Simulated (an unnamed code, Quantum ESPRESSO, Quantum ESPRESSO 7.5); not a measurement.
# Screening and band shifts of Cl-GeGe-Cl chair, 1 layer

Aim: how Cl-GeGe-Cl chair, 1 layer screens a field along its normal, and what the field does to its bands.

Method: plane-wave DFT, RPBE, GBRV ultrasoft pseudopotentials made under PBE (geometry and cross-check by the unnamed code with PAW datasets; geometry under PBE), in Quantum ESPRESSO 7.5.

Report form: the programs' logs are mostly left out.

## 1. The starting structure

The cell holds 4 atoms: 2 Cl and 2 Ge. Cell: a = 3.960 Å, b = 3.960 Å, c = 22.240 Å, α = 90.0°, β = 90.0°, γ = 120.0°. Vacuum lies along c.

This sheet is a model structure: its symmetry is held, and its stability is not tested here.

## 2. Geometry from the unnamed code

A relaxation in the unnamed code fixes the structure of this slab for the runs on it.

input.yaml

```yaml
crystal:
  lattice:
    - [3.96, 0.0, 0.0]
    - [-1.98, 3.429460599, 0.0]
    - [0.0, 0.0, 22.24]
  atoms:
    - { symbol: Cl, position: [0.6666666667, 0.3333333333, 0.3821942446] }
    - { symbol: Ge, position: [0.6666666667, 0.3333333333, 0.4820143885] }
    - { symbol: Ge, position: [0.3333333333, 0.6666666667, 0.5179856115] }
    - { symbol: Cl, position: [0.3333333333, 0.6666666667, 0.6178057554] }
kpoints:
  mp_grid: { grid: [12, 12, 1] }
hamiltonian:
  xc: pbe
scf:
  occupations: { method: fermi_dirac, width: 0.05 }
  convergence: { dr2_threshold: 1.0e-08 }
efield:
  axis: 3
  dipole_correction: true
  ramp_position: 0.97
  ramp_width: 0.04
relax:
  f_tol: 0.01
  cell: { fix: [c, alpha, beta] }
output:
  write_potential: true
  write_density: true
  volumetric_format: npy
```

Started as:

```
$ dft run input.yaml --threads 4 --pin off --max-ram 8192MiB --backend cpu --events-out ev --progress --plain --runs-dir out
```

Run time: 20 s. Hardware: 4 threads of Arm Neoverse V1, shared host; peak memory 0.66 GiB; 76 s of CPU time.

Step by step:

| step | energy less that of the first step (eV) | largest force component (eV/Å) | pressure (GPa) | volume (Å³) |
| --- | --- | --- | --- | --- |
| 1 | 0.0000 | 0.6661 | 0.53 | 302.03 |
| 2 | -0.1724 | 0.4076 | 0.58 | 329.65 |
| 3 | -0.1982 | 0.3550 | -0.26 | 348.19 |
| 4 | -0.2173 | 0.0469 | -0.01 | 343.29 |
| 5 | -0.2174 | 0.0013 | 0.00 | 342.99 |
| 6* | -0.2202 | 0.0018 | 0.01 | 342.99 |

Relaxation steps marked * repeat the geometry before them on a plane-wave basis chosen anew for their cell, so energy and pressure can jump there.

| cell as run | before | after | change |
| --- | --- | --- | --- |
| a (Å) | 3.960 | 4.220 | +6.6 % |
| b (Å) | 3.960 | 4.220 | +6.6 % |

The atoms that moved most (Å, along periodic axes as changes of fractional coordinates times the final cell, across vacuum about the mean position):

| atom | dx | dy | dz | length |
| --- | --- | --- | --- | --- |
| Cl1 | 0.000 | 0.000 | 0.095 | 0.095 |
| Cl4 | 0.000 | 0.000 | -0.095 | 0.095 |
| Ge3 | 0.000 | 0.000 | -0.061 | 0.061 |
| Ge2 | 0.000 | 0.000 | 0.061 | 0.061 |

The relaxed structure:

```xyz
4
Lattice="4.2199 0.0000 0.0000 -2.1100 3.6546 0.0000 0.0000 0.0000 22.2400" Properties=species:S:1:pos:R:3
Cl    2.1100    1.2182    8.5953
Ge    2.1100    1.2182   10.7807
Ge    0.0000    2.4364   11.4593
Cl    0.0000    2.4364   13.6447
```

This step gave:

| Quantity | Value |
| --- | --- |
| free energy | -10751.1872 eV |
| energy at zero smearing | -10751.1862 eV |
| smearing term TS | 0.001979 eV |
| Fermi energy | -3.020 eV |
| symmetry operations | 6 |
| work function of the upper face | 6.189 eV |
| work function of the lower face | 6.189 eV |
| dipole along the normal | 3.54e-7 e·Å |

## 3. SCF with pw.x: no field

The zero-field run is the reference. tefield and dipfield are on already, so that all runs share k-points and boundary.

Level of this step: plane-wave DFT, RPBE, GBRV ultrasoft pseudopotentials made under PBE (Quantum ESPRESSO 7.5). input_dft overrides the functional of the files.

f0.in

```
&control
  prefix = 'f0'
  outdir = './out'
  pseudo_dir = './pseudo'
  calculation = 'scf'
  tprnfor = .true.
  tefield = .true.
  dipfield = .true.
/
&system
  ibrav = 0
  nat = 4
  ntyp = 2
  ecutwfc = 40
  ecutrho = 200
  input_dft = 'rpbe'
  occupations = 'smearing'
  smearing = 'fd'
  degauss = 0.004
  edir = 3
  emaxpos = 0.97
  eopreg = 0.04
  eamp = 0.0
/
&electrons
  conv_thr = 1e-09
  mixing_beta = 0.4
  electron_maxstep = 120
  mixing_mode = 'plain'
/
ATOMIC_SPECIES
  Cl  35.4500  cl_pbe_v1.4.uspp.F.UPF
  Ge  72.6300  ge_pbe_v1.4.uspp.F.UPF
CELL_PARAMETERS angstrom
  4.21993064756367 0.00000000000000 -0.00000000000000
  -2.10996532378183 3.65456714299865 -0.00000000000000
  -0.00000000000000 -0.00000000000000 22.24000000000000
ATOMIC_POSITIONS crystal
  Cl  0.666666666667 0.333333333333 0.386477469730
  Ge  0.666666666667 0.333333333333 0.484742110243
  Ge  0.333333333333 0.666666666667 0.515257880662
  Cl  0.333333333333 0.666666666667 0.613522539365
K_POINTS automatic
  12 12 1 0 0 0
```

Started as:

```
$ OMP_NUM_THREADS=1 mpirun -n 4 pw.x -nk 4 -in f0.in > f0.out
```

Read from the output:

- free energy: -6726.2593 eV
- energy at zero smearing: -6726.2582 eV
- Fermi energy: -2.958 eV
- dipole along the normal: 0 e·Å
- valence top, on the run's zero: -3.024 eV
- conduction bottom, on the run's zero: -3.022 eV
- gap by band count: 0.001938 eV

By band count these two levels touch or overlap: there is no gap, and they are no band edges.

The run needed 13 iterations to bring the estimated error under 1e-09 Ry; the largest force on any atom, held or free, is 0.16 eV/Å.

## 4. Electrostatic potential

The vacuum level is read from the electrostatic potential (plot_num = 11), averaged over planes.

f0.pot.in

```
&inputpp
  prefix = 'f0'
  outdir = './out'
  filplot = 'f0.pot.dat'
  plot_num = 11
/
```

Started as:

```
$ OMP_NUM_THREADS=1 mpirun -n 4 pp.x -in f0.pot.in > f0.pot.out
```

This step gave:

* work function of the upper face: 6.129 eV
* slope of the potential above: 6.13e-6 eV/Å
* upper vacuum line continued to the top atoms, over the Fermi level: 6.129 eV
* work function of the lower face: 6.129 eV
* slope of the potential below: -4.67e-6 eV/Å
* lower vacuum line continued to the bottom atoms, over the Fermi level: 6.129 eV

The vacuum is flat to 0.1 meV/Å, so its level is well defined. Inside the slab the curve depends on the local part of the pseudopotentials; only the vacuum level has a meaning of its own.

## 5. Band structure: no field

The density is frozen and the levels are solved along a path.

f0.bands.in, as its differences from the input of step 3:

```diff
@@ -1,7 +1,6 @@
 &control
-  prefix = 'f0'
+  prefix = 'f0.bands'
   outdir = './out'
   pseudo_dir = './pseudo'
-  calculation = 'scf'
-  tprnfor = .true.
+  calculation = 'bands'
   tefield = .true.
@@ -23,8 +22,9 @@
   eamp = 0.0
+  nbnd = 27
 /
 &electrons
-  conv_thr = 1e-09
+  conv_thr = 1e-07
   mixing_beta = 0.4
   electron_maxstep = 120
-  mixing_mode = 'plain'
+  mixing_mode = 'local-TF'
 /
@@ -42,3 +42,7 @@
   Cl  0.333333333333 0.666666666667 0.613522539365
-K_POINTS automatic
-  12 12 1 0 0 0
+K_POINTS crystal_b
+4
+  0.0000000000 0.0000000000 0.0000000000 14
+  0.5000000000 0.0000000000 0.0000000000 14
+  0.3333333333 0.3333333333 0.0000000000 14
+  0.0000000000 0.0000000000 0.0000000000 1
```

Started as:

```
$ cp -r out/f0.save out/f0.bands.save
$ cp out/f0.xml out/f0.bands.xml
$ OMP_NUM_THREADS=1 mpirun -n 4 pw.x -nk 4 -in f0.bands.in > f0.bands.out
```

This step gave:

* gap by band count: 0.001928 eV

Band numbers count within the set of bands kept for display. The electronic bands at the labelled points (eV, zero at the Fermi level; # counts the bands kept):

| point | #5 | #6 | #7 | #8 | #9 | #10 | #11 | #12 |
| --- | --- | --- | --- | --- | --- | --- | --- | --- |
| Γ | -2.21 | -2.21 | -0.07 | -0.07 | -0.06 | 2.17 | 3.68 | 3.68 |
| halfway | -2.49 | -2.27 | -1.96 | -0.60 | 1.72 | 2.65 | 4.61 | 5.36 |
| M | -2.69 | -2.45 | -2.35 | -0.92 | 1.40 | 3.40 | 4.11 | 6.77 |
| halfway | -2.70 | -2.40 | -2.39 | -1.39 | 2.77 | 3.65 | 4.07 | 6.10 |
| K | -2.73 | -2.39 | -2.39 | -1.65 | 3.76 | 3.76 | 5.44 | 5.44 |
| halfway | -2.45 | -2.41 | -2.02 | -0.96 | 2.64 | 2.89 | 3.85 | 5.37 |
| Γ | -2.21 | -2.21 | -0.07 | -0.07 | -0.06 | 2.17 | 3.68 | 3.68 |

By band count these two levels touch or overlap: there is no gap, and they are no band edges.

## 6. SCF with pw.x: field 0.1 V/Å

eamp is the field in Hartree atomic units (1 a.u. = 51.42 V/Å). With dipfield on, it is the field in the vacuum beside an isolated sheet. The run starts from the density of the one before.

f1.in, as its differences from the input of step 3:

```diff
@@ -1,3 +1,3 @@
 &control
-  prefix = 'f0'
+  prefix = 'f1'
   outdir = './out'
@@ -22,3 +22,3 @@
   eopreg = 0.04
-  eamp = 0.0
+  eamp = 0.00194469
 /
@@ -29,2 +29,3 @@
   mixing_mode = 'plain'
+  startingpot = 'file'
 /
```

Started as:

```
$ cp -r out/f0.save out/f1.save
$ OMP_NUM_THREADS=1 mpirun -n 4 pw.x -nk 4 -in f1.in > f1.out
```

Numbers from this step:

* free energy: -6726.2617 eV
* energy at zero smearing: -6726.2606 eV
* Fermi energy: -2.941 eV
* dipole along the normal: 0.04832 e·Å
* valence top, on the run's zero: -3.008 eV
* conduction bottom, on the run's zero: -3.006 eV
* gap by band count: 0.001825 eV

By band count these two levels touch or overlap: there is no gap, and they are no band edges.

The dipole goes from -0.0000 to 0.0483 e Å, 0.4832 e Å per V/Å.

## 7. Potential by pp.x

f1.pot.in

```
&inputpp
  prefix = 'f1'
  outdir = './out'
  filplot = 'f1.pot.dat'
  plot_num = 11
/
```

Started as:

```
$ OMP_NUM_THREADS=1 mpirun -n 4 pp.x -in f1.pot.in > f1.pot.out
```

Read from the output:

* slope of the potential above: 0.1000 eV/Å
* upper vacuum line continued to the top atoms, over the Fermi level: 6.098 eV
* slope of the potential below: 0.10000 eV/Å
* lower vacuum line continued to the bottom atoms, over the Fermi level: 6.160 eV

The slope in the vacuum is 0.100 eV/Å for an applied 0.10 V/Å, as it should be.

## 8. Self-consistent run: field 0.2 V/Å

f2.in, as its differences from the input of step 6:

```diff
@@ -1,3 +1,3 @@
 &control
-  prefix = 'f1'
+  prefix = 'f2'
   outdir = './out'
@@ -22,3 +22,3 @@
   eopreg = 0.04
-  eamp = 0.00194469
+  eamp = 0.00388938
 /
```

Started as:

```
$ cp -r out/f0.save out/f2.save
$ OMP_NUM_THREADS=1 mpirun -n 4 pw.x -nk 4 -in f2.in > f2.out
```

This step gave:

```
free energy                          : -6726.2689 eV
energy at zero smearing              : -6726.2678 eV
Fermi energy                         : -2.925 eV
dipole along the normal              : 0.09658 e·Å
valence top, on the run's zero       : -2.991 eV
conduction bottom, on the run's zero : -2.990 eV
gap by band count                    : 0.001465 eV
```

By band count these two levels touch or overlap: there is no gap, and they are no band edges.

The dipole goes from -0.0000 to 0.0966 e Å, 0.4829 e Å per V/Å.

## 9. Electrostatic potential

f2.pot.in

```
&inputpp
  prefix = 'f2'
  outdir = './out'
  filplot = 'f2.pot.dat'
  plot_num = 11
/
```

Started as:

```
$ OMP_NUM_THREADS=1 mpirun -n 4 pp.x -in f2.pot.in > f2.pot.out
```

Numbers from this step:

| Quantity | Value |
| --- | --- |
| slope of the potential above | 0.2000 eV/Å |
| upper vacuum line continued to the top atoms, over the Fermi level | 6.068 eV |
| slope of the potential below | 0.2000 eV/Å |
| lower vacuum line continued to the bottom atoms, over the Fermi level | 6.192 eV |

The slope in the vacuum is 0.200 eV/Å for an applied 0.20 V/Å, as it should be.

## 10. Band structure: field 0.2 V/Å

f2.bands.in, as its differences from the input of step 5:

```diff
@@ -1,3 +1,3 @@
 &control
-  prefix = 'f0.bands'
+  prefix = 'f2.bands'
   outdir = './out'
@@ -21,3 +21,3 @@
   eopreg = 0.04
-  eamp = 0.0
+  eamp = 0.00388938
   nbnd = 27
```

Started as:

```
$ cp -r out/f2.save out/f2.bands.save
$ cp out/f2.xml out/f2.bands.xml
$ OMP_NUM_THREADS=1 mpirun -n 4 pw.x -nk 4 -in f2.bands.in > f2.bands.out
```

Numbers from this step:

```
gap by band count : 0.001435 eV
```

Band numbers count within the set of bands kept for display. The electronic bands at the labelled points (eV, zero at the Fermi level; # counts the bands kept):

| point | #5 | #6 | #7 | #8 | #9 | #10 | #11 | #12 |
| --- | --- | --- | --- | --- | --- | --- | --- | --- |
| Γ | -2.20 | -2.20 | -0.07 | -0.07 | -0.06 | 2.17 | 3.68 | 3.68 |
| halfway | -2.49 | -2.27 | -1.95 | -0.60 | 1.72 | 2.65 | 4.61 | 5.36 |
| M | -2.70 | -2.44 | -2.35 | -0.92 | 1.40 | 3.40 | 4.11 | 6.77 |
| halfway | -2.71 | -2.43 | -2.36 | -1.38 | 2.77 | 3.65 | 4.07 | 6.10 |
| K | -2.74 | -2.45 | -2.34 | -1.65 | 3.74 | 3.79 | 5.43 | 5.45 |
| halfway | -2.45 | -2.41 | -2.01 | -0.96 | 2.63 | 2.89 | 3.84 | 5.34 |
| Γ | -2.20 | -2.20 | -0.07 | -0.07 | -0.06 | 2.17 | 3.68 | 3.68 |

By band count these two levels touch or overlap: there is no gap, and they are no band edges.

Upper empty bands that drop with the field can be states of the vacuum, held by the sawtooth; they depend on the cell's width.

## 11. Self-consistent run: field 0.4 V/Å

f3.in, as its differences from the input of step 8:

```diff
@@ -1,3 +1,3 @@
 &control
-  prefix = 'f2'
+  prefix = 'f3'
   outdir = './out'
@@ -22,3 +22,3 @@
   eopreg = 0.04
-  eamp = 0.00388938
+  eamp = 0.00777876
 /
```

Started as:

```
$ cp -r out/f0.save out/f3.save
$ OMP_NUM_THREADS=1 mpirun -n 4 pw.x -nk 4 -in f3.in > f3.out
```

This step gave:

| Property | Result |
| --- | --- |
| free energy | -6726.2979 eV |
| energy at zero smearing | -6726.2968 eV |
| Fermi energy | -2.893 eV |
| dipole along the normal | 0.1933 e·Å |
| valence top, on the run's zero | -2.959 eV |
| conduction bottom, on the run's zero | -2.959 eV |
| gap by band count | 6.24e-6 eV |

By band count these two levels touch or overlap: there is no gap, and they are no band edges.

The dipole goes from -0.0000 to 0.1933 e Å, 0.4832 e Å per V/Å.

## 12. Electrostatic potential

f3.pot.in

```
&inputpp
  prefix = 'f3'
  outdir = './out'
  filplot = 'f3.pot.dat'
  plot_num = 11
/
```

Started as:

```
$ OMP_NUM_THREADS=1 mpirun -n 4 pp.x -in f3.pot.in > f3.pot.out
```

This step gave:

```
slope of the potential above                                          : 0.4000 eV/Å
upper vacuum line continued to the top atoms, over the Fermi level    : 6.009 eV
slope of the potential below                                          : 0.4000 eV/Å
lower vacuum line continued to the bottom atoms, over the Fermi level : 6.257 eV
```

The slope in the vacuum is 0.400 eV/Å for an applied 0.40 V/Å, as it should be.

Each curve counts from the Fermi level of its own run.

The potential energy (potential at 0 V/Å) oscillates, so the rows of the table below give means over windows of 2 Å about each position, cut where the curve ends. Its maxima inside the range that stand out by 2 % of the span (Å: eV): 9.5: 2.98, 12.7: 2.98. Its minima: 8.6: -5.28, 11.1: -9.91, 13.7: -5.28.

The runs together. Potential energy against z; means over each step:

| z (Å) | potential at 0 V/Å (eV) | potential at 0.1 V/Å (eV) | potential at 0.2 V/Å (eV) | potential at 0.4 V/Å (eV) |
| --- | --- | --- | --- | --- |
| 0 | 6.13 | 5.40 | 4.67 | 3.21 |
| 2 | 6.13 | 5.50 | 4.87 | 3.62 |
| 4 | 6.13 | 5.70 | 5.27 | 4.42 |
| 6 | 6.11 | 5.88 | 5.66 | 5.20 |
| 8 | 1.26 | 1.19 | 1.12 | 0.979 |
| 10 | -1.64 | -1.66 | -1.67 | -1.71 |
| 12 | -2.89 | -2.87 | -2.86 | -2.84 |
| 14 | 0.614 | 0.673 | 0.732 | 0.848 |
| 16 | 6.09 | 6.30 | 6.51 | 6.92 |
| 18 | 6.13 | 6.53 | 6.94 | 7.75 |
| 20 | 6.13 | 6.73 | 7.34 | 8.55 |
| 22 | 6.13 | 6.64 | 7.14 | 8.16 |

## 13. Bands along a path: field 0.4 V/Å

f3.bands.in, as its differences from the input of step 10:

```diff
@@ -1,3 +1,3 @@
 &control
-  prefix = 'f2.bands'
+  prefix = 'f3.bands'
   outdir = './out'
@@ -21,3 +21,3 @@
   eopreg = 0.04
-  eamp = 0.00388938
+  eamp = 0.00777876
   nbnd = 27
```

Started as:

```
$ cp -r out/f3.save out/f3.bands.save
$ cp out/f3.xml out/f3.bands.xml
$ OMP_NUM_THREADS=1 mpirun -n 4 pw.x -nk 4 -in f3.bands.in > f3.bands.out
```

Read from the output:

```
gap by band count : 5.29e-6 eV
```

Band numbers count within the set of bands kept for display. Electronic bands along the path, in eV, zero at the Fermi level; # counts the bands kept:

| point | #5 | #6 | #7 | #8 | #9 | #10 | #11 | #12 |
| --- | --- | --- | --- | --- | --- | --- | --- | --- |
| Γ | -2.17 | -2.17 | -0.07 | -0.07 | -0.07 | 2.16 | 3.68 | 3.68 |
| halfway | -2.51 | -2.26 | -1.93 | -0.60 | 1.72 | 2.65 | 4.57 | 4.75 |
| M | -2.73 | -2.41 | -2.34 | -0.92 | 1.40 | 3.40 | 4.11 | 6.75 |
| halfway | -2.72 | -2.47 | -2.31 | -1.38 | 2.77 | 3.64 | 4.07 | 6.10 |
| K | -2.75 | -2.50 | -2.28 | -1.64 | 3.71 | 3.81 | 5.42 | 5.45 |
| halfway | -2.47 | -2.40 | -1.99 | -0.95 | 2.63 | 2.89 | 3.84 | 4.92 |
| Γ | -2.17 | -2.17 | -0.07 | -0.07 | -0.07 | 2.16 | 3.68 | 3.68 |

By band count these two levels touch or overlap: there is no gap, and they are no band edges.

Upper empty bands that drop with the field can be states of the vacuum, held by the sawtooth; they depend on the cell's width.

## 14. Valence density

plot_num = 0 writes the valence density.

f0.rho.in

```
&inputpp
  prefix = 'f0'
  outdir = './out'
  filplot = 'f0.rho.dat'
  plot_num = 0
/
```

Started as:

```
$ OMP_NUM_THREADS=1 mpirun -n 4 pp.x -in f0.rho.in > f0.rho.out
```

This step gave:

```
electrons by integration : 42.00 e
```

The valence density, planar mean oscillates, so the rows of the table below give means over windows of 2.32 Å about each position, cut where the curve ends. Its maxima inside the range that stand out by 2 % of the span (Å: e/Å³): 8.5: 0.307, 10.8: 1.38, 11.5: 1.38, 13.8: 0.307. Its minima: 9.7: 0.105, 11.1: 0.965, 12.5: 0.105.

Mean over planes. Table of valence density, planar mean by z; means over each step:

| z (Å) | valence density, planar mean (e/Å³) |
| --- | --- |
| 3.48 | 0 |
| 5.80 | 7.7e-4 |
| 8.12 | 0.180 |
| 10.44 | 0.655 |
| 12.76 | 0.274 |
| 15.08 | 0.0636 |
| 17.40 | 2.7e-5 |

Valence density in the ca plane at fractional y = 0.333, with atoms of Cl and Ge within 0.2 Å of it. It is the smooth field of the valence electrons, not physical close to the nuclei.

Ten steps, logarithmic in the rise over the least value, from '0' (0 e/Å³) to '9' (38 e/Å³), each cell a mean:
```
00000000000000000011100011110000000000000000
00000000000000000123221123210000000000000000
00000000000000001233332258621000000000000000
00000000000000001230332379731000000000000000
00000000000000001233321247520000000000000000
00000000000000000122211112210000000000000000
00000000000000000001100001110000000000000000
00000000000000000000000000000000000000000000
00000000000000000000000000000000010000000000
00000000000000000000000000000000000000000000
00000000000000000000000000100000000000000000
```
Columns run along c (16.0 Å, from fractional 0.08 to 0.80 of the cell), rows up along a (4.2 Å). Atoms in or near the plane, at fractional coordinates: Cl at (0.39, 0.67), Ge at (0.48, 0.67).

The density integrates to 42.000 electrons, as the 42 of the input ask.

## 15. Valence density

f2.rho.in

```
&inputpp
  prefix = 'f2'
  outdir = './out'
  filplot = 'f2.rho.dat'
  plot_num = 0
/
```

Started as:

```
$ OMP_NUM_THREADS=1 mpirun -n 4 pp.x -in f2.rho.in > f2.rho.out
```

[end of part 1 of 2]

[Logs are printed without paths, hosts, clocks, repeated set-up lines and the standing remarks that a program may print on its own settings, such as how far it seeks lower states.]

[Hosts, paths, dates, database ids (printed as entryN), source tags and the programs' standing remarks are cut or masked in the printed files.]

[Maps of the electrostatic potential energy from the unnamed code leave out the sawtooth potential of an applied field or a dipole correction, so their vacuum need not be flat; planar profiles and work functions include it.]
